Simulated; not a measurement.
The system is W(110).

The cell holds 6 atoms: 6 W. Cell: a = 2.737 Å, b = 2.737 Å, c = 29.172 Å, α = 90.0°, β = 90.0°, γ = 70.5°. Vacuum lies along c.

```
W
1.0
     2.23446   -1.58000    0.00000
     2.23446    1.58000    0.00000
     0.00000    0.00000   29.17229
W
6
Direct
  0.00000 0.00000 0.30851
  0.50000 0.50000 0.38511
  0.00000 0.00000 0.46170
  0.50000 0.50000 0.53830
  0.00000 0.00000 0.61489
  0.50000 0.50000 0.69149
```

Computed with an electronic-structure code: plane-wave DFT, PBE, built-in PAW. Run with cutoff 420 eV, 20×20×1 k-mesh, Fermi-Dirac occupations, smearing width 0.1 eV, metal W, face 110, 6 layers. The atoms are held at bulk positions with the tabulated experimental lattice constant.

Running mean over 2.234 Å of the planar mean; the ramp of the sawtooth is left out.

What does the calculation give for the electron's electrostatic potential energy less the Fermi level against z?

In the vacuum the potential turns flat, and its height over the Fermi level, 4.90 eV, is the work function of the face beside that plateau.

Electron's electrostatic potential energy less the Fermi level against z:

```csv
z (Å),electron's electrostatic potential energy less the Fermi level (eV)
4,4.90
5,4.89
6,4.76
7,3.30
8,-5.75
9,-12.2
10,-12.6
11,-12.8
12,-12.8
13,-12.8
14,-12.7
15,-12.7
16,-12.8
17,-12.8
18,-12.8
19,-12.6
20,-12.4
21,-7.66
22,2.46
23,4.68
24,4.88
25,4.90
```

Measured cost of this study's runs, whether or not they are used above (PBE, W, 6 atoms, k-mesh 20×20×1, cutoff 420 eV), all on 2 threads of AMD EPYC 9R45 (Zen 5), shared host:

| run | runs | wall time |
| --- | --- | --- |
| SCF | 8 | 24 to 28 s each |
| SCF (altered settings) | 2 | 28 to 30 s each |

[Logs are printed without paths, hosts, clocks, repeated set-up lines and the standing remarks that a program may print on its own settings, such as how far it seeks lower states.]

[Hosts, paths, dates, database ids (printed as entryN), source tags and the programs' standing remarks are cut or masked in the printed files.]

[Maps of the electrostatic potential energy from the program leave out the sawtooth potential of an applied field or a dipole correction, so their vacuum need not be flat; planar profiles and work functions include it.]
